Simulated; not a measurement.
# Lattice dynamics of RbHPd (built on the sites of a database entry of LiHPd)

Wanted: phonon frequencies of RbHPd (built on the sites of a database entry of LiHPd) and what follows from them.

Program: an electronic-structure code. Level of theory: DFT PBEsol, scalar-relativistic, plane waves, PAW. Results are calculated unless marked as measured.

The structure was built from a prototype and need not be the compound's stable phase.

## 1. Starting point

It takes space group P4/mmm (No. 123, tetragonal). The conventional cell has a = 3.650 Å, b = 3.650 Å, c = 5.127 Å, α = 90.00°, β = 90.00°, γ = 90.00°. Nearest to Rb lie 2 H at 2.56 Å. Nearest to H lie 2 Rb at 2.56 Å and 4 Pd at 2.58 Å. Pd has 4 H at 2.58 Å nearest. Farther neighbours are not listed.

## 2. Bringing the structure to rest, k-mesh 12×12×8

The cell and atoms are relaxed, since residual forces and stress would shift the frequencies.

File input.yaml:

```yaml
crystal:
  lattice:
    - [3.64955, 0.0, 0.0]
    - [0.0, 3.64955, 0.0]
    - [0.0, 0.0, 5.12652]
  atoms:
    - { symbol: Rb, position: [0.5, 0.5, 0.5] }
    - { symbol: H, position: [0.5, 0.5, 0.0] }
    - { symbol: Pd, position: [0.0, 0.0, 0.0] }
kpoints:
  mp_grid: { grid: [12, 12, 8] }
hamiltonian:
  xc: pbesol
scf:
  occupations: { method: gaussian, width: 0.1 }
output:
  forces: true
  stress: true
  eigenvalues: true
  write_density: true
  write_potential: true
  elf: true
  volumetric_format: npy
relax:
  adjacent_minimum: "off"
  f_tol: 0.005
  max_steps: 80
  cell: { stress_tol: 0.05 }
```

Started as:

```sh
$ dft run input.yaml --threads 8 --pin off --max-ram 14336MiB --backend cpu --events-out ev --progress --plain --runs-dir out
```

Numbers of over 12 decimals in the logs are rounded to 6 here.

The log of the run:

```text
Engine: dft, x86_64-unknown-linux-gnu
Pseudopotentials: kind: paw
Pseudopotential: Rb, paw, valence charge 9, recommended cutoff 420 eV (normal), Rb.paw
Pseudopotential: H, paw, valence charge 1, recommended cutoff 420 eV (normal), H.paw
Pseudopotential: Pd, paw, valence charge 18, recommended cutoff 420 eV (normal), Pd.paw
Functional definition: PBEsol
  exchange = pbesol_x
  correlation = pbesol_c
Crystal: 3 atoms, lattice volume = 68.281 Å³
Basis set: ecut = 420 eV, 1321 PW (Γ), exchange–correlation on 50×50×72 points (8 copies of the dense FFT grid, shifted against one another)
Bands: 18, of which v1, the nominal top of the filled ones, is band 14 counted from 1 (13 counted from 0)
Symmetry: 16 space group operations
Space group: P4/mmm (ITA 123), of the structure as read, at distance tolerance 4.1e-5 Å
k-points: 140 of 1152
Non-local potential: Rb, projectors of the file, l = 0: 3, l = 1: 2, l = 2: 2
Non-local potential: H, projectors of the file, l = 0: 2, l = 1: 1
Non-local potential: Pd, projectors of the file, l = 0: 2, l = 1: 2, l = 2: 2, l = 3: 1
PAW form: soft (Blöchl's): semilocal exchange-correlation on the pseudo side does not see the compensation charge
PAW frozen core: Rb, regenerated for the run's functional, and the local potential with it (the file was generated under x = pbe(κ = 0.804, μ = 0.219515), c = pbe(β = 0.066725))
PAW frozen core: Pd, regenerated for the run's functional, and the local potential with it (the file was generated under x = pbe(κ = 0.804, μ = 0.219515), c = pbe(β = 0.066725))
PAW one-centre angular grid: Rb, 110 points (default); XC on 64 Gauss nodes
PAW one-centre angular grid: H, 110 points (default); XC on 64 Gauss nodes
PAW one-centre angular grid: Pd, 590 points (default); XC on 64 Gauss nodes
Initial density: superposition of atomic densities (neutral atoms: chi_scale 0, normalization atom), corrected by the library's trained network
Initial wavefunctions: pseudopotential atomic-orbital guess
Functional: x = pbesol(κ = 0.804, μ = 0.123457), c = pbesol(β = 0.046)
SCF iter   1: F=—  HF=-10137.780817 eV  |F-HF|=—  |Δ(HF+E_count)|=         —  Δρ=1.24e-2  dr2=8.03e-2  ethr=1.77e-3  ⟨swp⟩=6.1  Hψ=13565  notcnv=0
preconditioner: auto → Kerker (q_TF=auto, 2.352 Å⁻¹)  [metal: Δε(μ)=0.009 eV  Ē_g=8.321 eV  σ=0.100 eV  W_gap=0.05  n_scr=14 (ndim 8)  ℏωp=19.1 eV  f_vac=0.008  D(μ)=0.95/eV (n_scr^D=2)]
SCF iter   2: F=—  HF=-10137.768206 eV  |F-HF|=—  |Δ(HF+E_count)|=   1.26e-2  Δρ=6.18e-3  dr2=2.37e-2  ethr=2.87e-4  ⟨swp⟩=1.0  Hψ=3642  notcnv=0
SCF iter   3: F=—  HF=-10137.763119 eV  |F-HF|=—  |Δ(HF+E_count)|=   5.09e-3  Δρ=8.93e-4  dr2=1.61e-3  ethr=8.46e-5  ⟨swp⟩=1.9  Hψ=2660  notcnv=0
SCF iter   4: F=—  HF=-10137.762815 eV  |F-HF|=—  |Δ(HF+E_count)|=   3.04e-4  Δρ=3.52e-4  dr2=3.06e-4  ethr=5.76e-6  ⟨swp⟩=1.8  Hψ=2736  notcnv=0
SCF iter   5: F=—  HF=-10137.762731 eV  |F-HF|=—  |Δ(HF+E_count)|=   8.38e-5  Δρ=1.23e-4  dr2=2.21e-5  ethr=1.09e-6  ⟨swp⟩=2.5  Hψ=3613  notcnv=0
SCF iter   6: F=—  HF=-10137.762740 eV  |F-HF|=—  |Δ(HF+E_count)|=   8.77e-6  Δρ=4.25e-5  dr2=1.62e-6  ethr=7.88e-8  ⟨swp⟩=2.1  Hψ=3465  notcnv=0
SCF iter   7: F=—  HF=-10137.762740 eV  |F-HF|=—  |Δ(HF+E_count)|=   1.53e-7  Δρ=1.14e-5  dr2=1.07e-7  ethr=5.78e-9  ⟨swp⟩=2.0  Hψ=3184  notcnv=0
SCF iter   8: F=-10137.762740 eV  HF=-10137.762740 eV  |F-HF|=7.86e-10  |Δ(HF+E_count)|=   1.56e-8  Δρ=2.30e-6  dr2=6.06e-9  ethr=3.57e-10  ⟨swp⟩=9.2  Hψ=17334  notcnv=0
SCF 1 converged in 8 iterations: F = -10137.762740 eV  dr2 = 6.06e-9
  greatest PAW one-centre occupation: 0.999 electrons in one spin orbital (limit 2), on the Pd atom at site 2 (counted from 0), in its partial waves of l = 0
relax step   1: F+E_penalty+E_count = -10137.76274018 eV  Δ(F+E_penalty+E_count) = +0.000e0 eV  max|allowed force component| = 2.800e-29 eV/Å  Δτ_max = 0.0000 Å  P = -6.221 GPa  Ω = 68.281 Å³  (8 SCF iters, dr2 threshold 1.00e-7 eV, accepted)
Crystal: 3 atoms, lattice volume = 62.135 Å³
Basis set: ecut = 420 eV, 1221 PW (Γ), exchange–correlation on 50×50×72 points (8 copies of the dense FFT grid, shifted against one another)
Initial density: handed on by an earlier stage of this run
Initial wavefunctions: those handed on with the density
iter 1 solved again at ethr=1.76e-3 eV; its pass at ethr=3.10e-3 eV (dr2=4.94e-1 eV) is discarded
SCF iter   1: F=—  HF=-10138.254831 eV  |F-HF|=—  |Δ(HF+E_count)|=         —  Δρ=2.11e-2  dr2=4.94e-1  ethr=1.76e-3  ⟨swp⟩=1.0  Hψ=17032  notcnv=0
preconditioner: auto → Kerker (q_TF=auto, 2.389 Å⁻¹)  [metal: Δε(μ)=0.014 eV  Ē_g=8.526 eV  σ=0.100 eV  W_gap=0.08  n_scr=14 (ndim 8)  ℏωp=20.0 eV  f_vac=0.000  D(μ)=0.94/eV (n_scr^D=2)]
SCF iter   2: F=—  HF=-10138.197887 eV  |F-HF|=—  |Δ(HF+E_count)|=   5.69e-2  Δρ=8.26e-3  dr2=1.03e-1  ethr=1.76e-3  ⟨swp⟩=1.7  Hψ=2630  notcnv=0
SCF iter   3: F=—  HF=-10138.181229 eV  |F-HF|=—  |Δ(HF+E_count)|=   1.67e-2  Δρ=2.58e-3  dr2=1.50e-2  ethr=3.69e-4  ⟨swp⟩=1.1  Hψ=3270  notcnv=0
SCF iter   4: F=—  HF=-10138.177904 eV  |F-HF|=—  |Δ(HF+E_count)|=   3.32e-3  Δρ=8.96e-4  dr2=1.33e-3  ethr=5.36e-5  ⟨swp⟩=1.5  Hψ=2894  notcnv=0
SCF iter   5: F=—  HF=-10138.177455 eV  |F-HF|=—  |Δ(HF+E_count)|=   4.49e-4  Δρ=3.00e-4  dr2=7.58e-5  ethr=4.74e-6  ⟨swp⟩=2.4  Hψ=3697  notcnv=0
SCF iter   6: F=—  HF=-10138.177476 eV  |F-HF|=—  |Δ(HF+E_count)|=   2.09e-5  Δρ=6.02e-5  dr2=2.38e-6  ethr=2.71e-7  ⟨swp⟩=2.4  Hψ=3754  notcnv=0
SCF iter   7: F=-10138.177476 eV  HF=-10138.177476 eV  |F-HF|=2.59e-9  |Δ(HF+E_count)|=   8.07e-7  Δρ=1.34e-5  dr2=1.52e-7  ethr=1.07e-9  ⟨swp⟩=11.9  Hψ=20817  notcnv=0
SCF 2 converged in 7 iterations: F = -10138.177476 eV  dr2 = 1.52e-7
relax step   2: F+E_penalty+E_count = -10138.17747646 eV  Δ(F+E_penalty+E_count) = -4.147e-1 eV  max|allowed force component| = 6.574e-32 eV/Å  Δτ_max = 0.0000 Å  P = -6.222 GPa  Ω = 62.135 Å³  energy of the carried Pulay correction = +1.116e-3 eV  (7 SCF iters, dr2 threshold 3.00e-7 eV, accepted)
Crystal: 3 atoms, lattice volume = 56.312 Å³
Basis set: ecut = 420 eV, 1113 PW (Γ), exchange–correlation on 50×50×72 points (8 copies of the dense FFT grid, shifted against one another)
iter 1 solved again at ethr=2.10e-3 eV; its pass at ethr=3.10e-3 eV (dr2=5.89e-1 eV) is discarded
SCF iter   1: F=—  HF=-10138.648270 eV  |F-HF|=—  |Δ(HF+E_count)|=         —  Δρ=2.37e-2  dr2=5.90e-1  ethr=2.10e-3  ⟨swp⟩=1.0  Hψ=16740  notcnv=0
preconditioner: auto → Kerker (q_TF=auto, 2.428 Å⁻¹)  [metal: Δε(μ)=0.048 eV  Ē_g=8.867 eV  σ=0.100 eV  W_gap=0.26  n_scr=16 (ndim 8)  ℏωp=21.0 eV  f_vac=0.000  D(μ)=0.57/eV (n_scr^D=2)]
SCF iter   2: F=—  HF=-10138.578852 eV  |F-HF|=—  |Δ(HF+E_count)|=   6.94e-2  Δρ=9.48e-3  dr2=1.30e-1  ethr=2.10e-3  ⟨swp⟩=1.8  Hψ=2717  notcnv=0
SCF iter   3: F=—  HF=-10138.558566 eV  |F-HF|=—  |Δ(HF+E_count)|=   2.03e-2  Δρ=2.57e-3  dr2=1.44e-2  ethr=4.64e-4  ⟨swp⟩=1.1  Hψ=3336  notcnv=0
SCF iter   4: F=—  HF=-10138.555395 eV  |F-HF|=—  |Δ(HF+E_count)|=   3.17e-3  Δρ=8.75e-4  dr2=1.17e-3  ethr=5.14e-5  ⟨swp⟩=1.3  Hψ=2815  notcnv=0
SCF iter   5: F=—  HF=-10138.555050 eV  |F-HF|=—  |Δ(HF+E_count)|=   3.44e-4  Δρ=2.70e-4  dr2=4.90e-5  ethr=4.18e-6  ⟨swp⟩=2.3  Hψ=3527  notcnv=0
SCF iter   6: F=—  HF=-10138.555055 eV  |F-HF|=—  |Δ(HF+E_count)|=   4.60e-6  Δρ=5.17e-5  dr2=1.35e-6  ethr=1.75e-7  ⟨swp⟩=2.2  Hψ=3704  notcnv=0
SCF iter   7: F=-10138.555055 eV  HF=-10138.555055 eV  |F-HF|=1.08e-8  |Δ(HF+E_count)|=   6.85e-7  Δρ=7.99e-6  dr2=4.40e-8  ethr=1.07e-9  ⟨swp⟩=11.2  Hψ=20212  notcnv=0
SCF 3 converged in 7 iterations: F = -10138.555055 eV  dr2 = 4.40e-8
relax step   3: F+E_penalty+E_count = -10138.55505549 eV  Δ(F+E_penalty+E_count) = -3.776e-1 eV  max|allowed force component| = 5.141e-29 eV/Å  Δτ_max = 0.0000 Å  P = -5.241 GPa  Ω = 56.312 Å³  energy of the carried Pulay correction = +2.276e-3 eV  (7 SCF iters, dr2 threshold 3.00e-7 eV, accepted)
[...]
relax step   4: F+E_penalty+E_count = -10138.84106076 eV  Δ(F+E_penalty+E_count) = -2.860e-1 eV  max|allowed force component| = 5.308e-30 eV/Å  Δτ_max = 0.0000 Å  P = -2.834 GPa  Ω = 50.912 Å³  energy of the carried Pulay correction = +3.454e-3 eV  (7 SCF iters, dr2 threshold 3.00e-7 eV, accepted)
[...]
relax step   5: F+E_penalty+E_count = -10138.93874584 eV  Δ(F+E_penalty+E_count) = -9.769e-2 eV  max|allowed force component| = 1.841e-30 eV/Å  Δτ_max = 0.0000 Å  P = +1.763 GPa  Ω = 46.621 Å³  energy of the carried Pulay correction = +4.467e-3 eV  (8 SCF iters, dr2 threshold 3.00e-7 eV, accepted)
[...]
relax step   6: F+E_penalty+E_count = -10138.94545614 eV  Δ(F+E_penalty+E_count) = -6.710e-3 eV  max|allowed force component| = 2.321e-29 eV/Å  Δτ_max = 0.0000 Å  P = -0.587 GPa  Ω = 48.482 Å³  energy of the carried Pulay correction = +4.017e-3 eV  (7 SCF iters, dr2 threshold 3.00e-7 eV, accepted)
[...]
relax step   7: F+E_penalty+E_count = -10138.94655514 eV  Δ(F+E_penalty+E_count) = -1.099e-3 eV  max|allowed force component| = 5.259e-31 eV/Å  Δτ_max = 0.0000 Å  P = -0.005 GPa  Ω = 47.975 Å³  energy of the carried Pulay correction = +4.138e-3 eV  (6 SCF iters, dr2 threshold 3.00e-7 eV, accepted)
Basis set: ecut = 420 eV, 911 PW (Γ), exchange–correlation on 40×40×80 points (8 copies of the dense FFT grid, shifted against one another)
Initial wavefunctions: pseudopotential atomic-orbital guess (no wavefunctions were taken with the density)
iter 1 solved again at ethr=2.41e-6 eV; its pass at ethr=3.10e-3 eV (dr2=6.74e-4 eV) is discarded
SCF iter   1: F=—  HF=-10138.944338 eV  |F-HF|=—  |Δ(HF+E_count)|=         —  Δρ=3.74e-4  dr2=8.10e-6  ethr=2.41e-6  ⟨swp⟩=3.0  Hψ=19666  notcnv=0
preconditioner: auto → Kerker (q_TF=auto, 2.494 Å⁻¹)  [metal: Δε(μ)=0.082 eV  Ē_g=9.752 eV  σ=0.100 eV  W_gap=0.39  n_scr=16 (ndim 8)  ℏωp=22.7 eV  f_vac=0.000  D(μ)=0.41/eV (n_scr^D=2)]
SCF iter   2: F=—  HF=-10138.944288 eV  |F-HF|=—  |Δ(HF+E_count)|=   4.96e-5  Δρ=1.94e-4  dr2=3.10e-6  ethr=2.89e-8  ⟨swp⟩=2.0  Hψ=4430  notcnv=0
SCF iter   3: F=—  HF=-10138.944291 eV  |F-HF|=—  |Δ(HF+E_count)|=   3.03e-6  Δρ=6.01e-5  dr2=3.23e-7  ethr=1.11e-8  ⟨swp⟩=2.1  Hψ=3161  notcnv=0
SCF iter   4: F=—  HF=-10138.944292 eV  |F-HF|=—  |Δ(HF+E_count)|=   7.05e-7  Δρ=5.75e-6  dr2=1.09e-8  ethr=1.15e-9  ⟨swp⟩=2.0  Hψ=4321  notcnv=0
SCF iter   5: F=—  HF=-10138.944292 eV  |F-HF|=—  |Δ(HF+E_count)|=   3.76e-9  Δρ=1.40e-6  dr2=2.94e-9  ethr=3.88e-11  ⟨swp⟩=2.0  Hψ=3312  notcnv=0
SCF iter   6: F=—  HF=-10138.944292 eV  |F-HF|=—  |Δ(HF+E_count)|=  6.57e-10  Δρ=3.05e-7  dr2=1.44e-10  ethr=1.05e-11  ⟨swp⟩=1.8  Hψ=2939  notcnv=0
SCF iter   7: F=-10138.944292 eV  HF=-10138.944292 eV  |F-HF|=0.00e0  |Δ(HF+E_count)|=  3.64e-11  Δρ=7.66e-8  dr2=1.94e-12  ethr=1.00e-12  ⟨swp⟩=6.5  Hψ=11646  notcnv=0
SCF 8 converged in 7 iterations: F = -10138.944292 eV  dr2 = 1.94e-12
relax step   8: F+E_penalty+E_count = -10138.94429206 eV  Δ(F+E_penalty+E_count) = +2.263e-3 eV  max|allowed force component| = 5.423e-31 eV/Å  Δτ_max = 0.0000 Å  P = -0.009 GPa  Ω = 47.975 Å³  stress off target by 1.19e-2 GPa  SCF on the basis re-selected at this cell (its energy is not comparable with the rows above)  (7 SCF iters)
basis re-selected at this cell: Δ(F+E_penalty+E_count) = +2.263e-3 eV, ΔP = -0.004 GPa vs the last step (what re-selecting the basis moved, of the pressure what is left beyond the Pulay correction that the steps carried, after the strain that the cell walked since its last selection, with what the two solves' SCF thresholds leave and, on support functions, any second-order correction that the steps lacked; it is no measure of the basis error at this ecutwfc). The dense FFT grid was sized anew with the basis: this SCF ran on 20×20×40 points, the steps before it on 25×25×36, so part of this shift can come from that change (see relax.cell in the input reference). [rest of the remark cut]
SCF converged after 7 iterations
Free energy (F): -10138.944292 eV
Harris-Foulkes:  -10138.944292 eV  (|F-HF|=0.00e0)
Internal energy: -10138.942221 eV  (E = F + TS)
E sigma→0 (E₀):  -10138.943257 eV
Entropy (-TS):   -0.002071 eV (-0.690 meV/atom)
Fermi energy:    12.334163 eV
--- Per-component energies (eV) ---
  E_band       = -300.435953
  E_kinetic    = 722.326364
  E_local      = -3226.142041  (includes V_loc(G=0)·N_el)
  E_nonlocal   = 396.016203
  E_hartree    = 1268.474011
  E_xc         = -306.520896
  E_vxc        = -360.039950  (∫ρ·V_xc dr)
  E_paw        = -6255.303593  (= ΣΔE_a)
  E_vpaw       = -369.543794  (= ΣTr[D̂ρ^β])
  E_aug_tail   = -0.000785  (compensation charges beyond the density's cutoff)
  E_ewald      = -2738.217678
  E_core_change = 0.426195  (= ΣΔE_core)
  E_smearing   = -0.002071  (= −TS)
  E_closure    = 0.000000  (closes the sum)
  Σ components = -10138.944292   (vs F -10138.944292, Δ=0.00e0)
--- Forces (eV/Å), atoms counted from 1 ---
  atom   1  Rb    -0.00000000     0.00000000     0.00000000
  atom   2  H      0.00000000     0.00000000     0.00000000
  atom   3  Pd     0.00000000     0.00000000     0.00000000
  max |Σ_I F_I| component: 7.40e-31 eV/Å
--- Stress (GPa, compression-positive) ---
       -0.011884       0.000000       0.000000
        0.000000      -0.011884       0.000000
        0.000000       0.000000      -0.002671
  P = ⅓ Tr σ = -0.0088 GPa (-0.088 kbar)
--- Band table (eV; the first three rows and the last of 140) ---
  k-point 0: bands = [... 10 lower, 8.7768, 10.1553, 10.1553, 10.6090, 13.5678, 14.2958, 14.6920, 19.6104]
  k-point 1: bands = [... 10 lower, 8.8470, 10.1633, 10.1633, 10.6090, 13.1132, 14.4251, 14.6779, 19.5016]
  k-point 2: bands = [... 10 lower, 9.0662, 10.1825, 10.1825, 10.6092, 12.2373, 14.4844, 14.6442, 19.3036]
  k-point 139: bands = [... 10 lower, 9.1577, 9.8633, 11.3094, 11.3714, 13.5935, 13.5935, 15.8594, 17.7881]
--- Relaxed structure (7 steps of the walk, 7 accepted, 1 SCFs on fresh bases) ---
  F+E_penalty+E_count = -10138.94429206 eV   max|allowed force component| = 5.423e-31 eV/Å   (the final SCF, on the basis selected at the relaxed cell)
  cell:  # Å, volume = 47.9748 Å³
    - [2.972164, 0, 0.0]
    - [0, 2.972164, 0.0]
    - [0.0, 0.0, 5.430844]
  atoms:
    - { symbol: Rb, position: [0.5, 0.5, 0.5] }
    - { symbol: H, position: [0.5, 0.5, 0.0] }
    - { symbol: Pd, position: [0, 0, 0.0] }
```

Wall time 12 s (8 threads of Intel Xeon Platinum 8259CL at 2.50GHz (Skylake/Cascade Lake), shared host); peak memory 0.6 GiB; 77 s of CPU time.

The steps of the relaxation:

| step | energy less that of the first step (eV) | largest force component (eV/Å) | pressure (GPa) | volume (Å³) |
| --- | --- | --- | --- | --- |
| 1 | 0.0000 | 0.0000 | -6.22 | 68.28 |
| 2 | -0.4147 | 0.0000 | -6.22 | 62.13 |
| 3 | -0.7923 | 0.0000 | -5.24 | 56.31 |
| 4 | -1.0783 | 0.0000 | -2.83 | 50.91 |
| 5 | -1.1760 | 0.0000 | 1.76 | 46.62 |
| 6 | -1.1827 | 0.0000 | -0.59 | 48.48 |
| 7 | -1.1838 | 0.0000 | 0.00 | 47.97 |
| 8* | -1.1816 | 0.0000 | -0.01 | 47.97 |

Relaxation steps marked * repeat the geometry before them on a plane-wave basis chosen anew for their cell, so energy and pressure can jump there.

Forces are held to the 16 operations that the run works with; a distortion that breaks them can't arise in this run.

| cell as run | before | after | change |
| --- | --- | --- | --- |
| a (Å) | 3.650 | 2.972 | -18.6 % |
| b (Å) | 3.650 | 2.972 | -18.6 % |
| c (Å) | 5.127 | 5.431 | +5.9 % |
| volume (Å³/atom) | 22.76 | 15.99 | -29.7 % |

The relaxed structure:

```cif
data_structure
_symmetry_space_group_name_H-M 'P 1'
_symmetry_Int_Tables_number 1
_cell_length_a 2.9722
_cell_length_b 2.9722
_cell_length_c 5.4308
_cell_angle_alpha 90.000
_cell_angle_beta 90.000
_cell_angle_gamma 90.000
_cell_volume 47.97
loop_
_atom_site_label
_atom_site_type_symbol
_atom_site_fract_x
_atom_site_fract_y
_atom_site_fract_z
_atom_site_occupancy
Rb1 Rb 0.50000 0.50000 0.50000 1
H2 H 0.50000 0.50000 0.00000 1
Pd3 Pd 0.00000 0.00000 0.00000 1
```

This step gave:

```
pressure          : -0.008813 GPa
volume per atom   : 15.99 Å³
gap on the k-mesh : 0 eV
```

Valence density in the ac plane at fractional y = 0.500, with atoms of Rb and H within 0.2 Å of it. It is the smooth field of the valence electrons, not physical close to the nuclei.

Ten even steps from '0' (0.1 e/Å³) to '9' (2.1 e/Å³):
```
000011244211000
000001122110000
000000011000000
000000000000000
000000000000000
000000000000000
000000000000000
000000011000000
000001222210000
000123555532100
000136899863100
001258999985210
001379977997310
001479855897410
001379977997310
001258999985210
000136899863100
000123555532100
000001222210000
000000011000000
000000000000000
000000000000000
000000000000000
000000000000000
000000011000000
000001122110000
000011244211000
000011355311000
```
Columns run along a (3.0 Å), rows up along c (5.4 Å). Atoms in or near the plane, at fractional coordinates: Rb at (0.50, 0.50), H at (0.50, 0.00).

Electrostatic potential energy in the ac plane at fractional y = 0.500, with atoms of Rb and H within 0.2 Å of it. With pseudopotentials it is smooth inside the atoms' cores, unlike the true potential.

Ten even steps from '_' (-105 eV) to '@' (15 eV):
```
@@@@@@@@@@@@%%****%%@@@@@@@@@@
@@@@@@@@@@@@@@%%%%@@@@@@@@@@@@
@@@@@@@@@@@@@@@@@@@@@@@@@@@@@@
@@@@@@@@@@@@@@@@@@@@@@@@@@@@@@
@@@@@@@@@@@@@@@@@@@@@@@@@@@@@@
@@@@@@@@@@@@@@@@@@@@@@@@@@@@@@
@@@@@@@@@@@@@@@@@@@@@@@@@@@@@@
@@@@@@@@@@@@@@@@@@@@@@@@@@@@@@
@@@@@@@@@@@@%%%%%%%%@@@@@@@@@@
@@@@@@@@%%%%########%%%%@@@@@@
@@@@@@@@%%**++====++**%%@@@@@@
@@@@@@%%##==..____..==##%%@@@@
@@@@@@%%**::________::**%%@@@@
@@@@@@%%++..________..++%%@@@@
@@@@@@%%**::________::**%%@@@@
@@@@@@%%##==..____..==##%%@@@@
@@@@@@@@%%**++====++**%%@@@@@@
@@@@@@@@%%%%########%%%%@@@@@@
@@@@@@@@@@@@%%%%%%%%@@@@@@@@@@
@@@@@@@@@@@@@@@@@@@@@@@@@@@@@@
@@@@@@@@@@@@@@@@@@@@@@@@@@@@@@
@@@@@@@@@@@@@@@@@@@@@@@@@@@@@@
@@@@@@@@@@@@@@@@@@@@@@@@@@@@@@
@@@@@@@@@@@@@@@@@@@@@@@@@@@@@@
@@@@@@@@@@@@@@@@@@@@@@@@@@@@@@
@@@@@@@@@@@@@@%%%%@@@@@@@@@@@@
@@@@@@@@@@@@%%****%%@@@@@@@@@@
@@@@@@@@@@@@##++++##@@@@@@@@@@
```
Columns run along a (3.0 Å; values clipped at the 3rd and 97th percentile), rows up along c (5.4 Å). Atoms in or near the plane, at fractional coordinates: Rb at (0.50, 0.50), H at (0.50, 0.00).

ELF in the ac plane at fractional y = 0.500, with atoms of Rb and H within 0.2 Å of it. It is the smooth field of the valence electrons, not physical close to the nuclei.

Ten even steps from '_' (0.02) to '@' (0.99):
```
::::::--++%%@@@@@@@@%%++--::::
::::::::==##@@@@@@@@##==::::::
::::::::--++##%%%%##++--::::::
::::::::::--========--::::::::
..............................
......____________________....
______________________________
________..::--====--::..______
______::==**##%%%%##**==::____
____..==##%%%%%%%%%%%%##==..__
____--##%%%%%%%%%%%%%%%%##--__
__..++%%%%%%##++++##%%%%%%++..
__..**%%%%##==....==##%%%%**..
__..**%%%%##::____::##%%%%**..
__..**%%%%##==....==##%%%%**..
__..++%%%%%%##++++##%%%%%%++..
____--##%%%%%%%%%%%%%%%%##--__
____..==##%%%%%%%%%%%%##==..__
______::==**##%%%%##**==::____
________..::--====--::..______
______________________________
......____________________....
..............................
::::::::::--========--::::::::
::::::::--++##%%%%##++--::::::
::::::::==##@@@@@@@@##==::::::
::::::--++%%@@@@@@@@%%++--::::
::::::--++%%@@@@@@@@%%++--::::
```
Columns run along a (3.0 Å), rows up along c (5.4 Å). Atoms in or near the plane, at fractional coordinates: Rb at (0.50, 0.50), H at (0.50, 0.00).

In this step the volume went from 22.76 to 15.99 Å³/atom.

[end of part 1 of 3]

[Logs are printed without paths, hosts, clocks, repeated set-up lines and the standing remarks that a program may print on its own settings, such as how far it seeks lower states.]

[Hosts, paths, dates, database ids (printed as entryN), source tags and the programs' standing remarks are cut or masked in the printed files.]
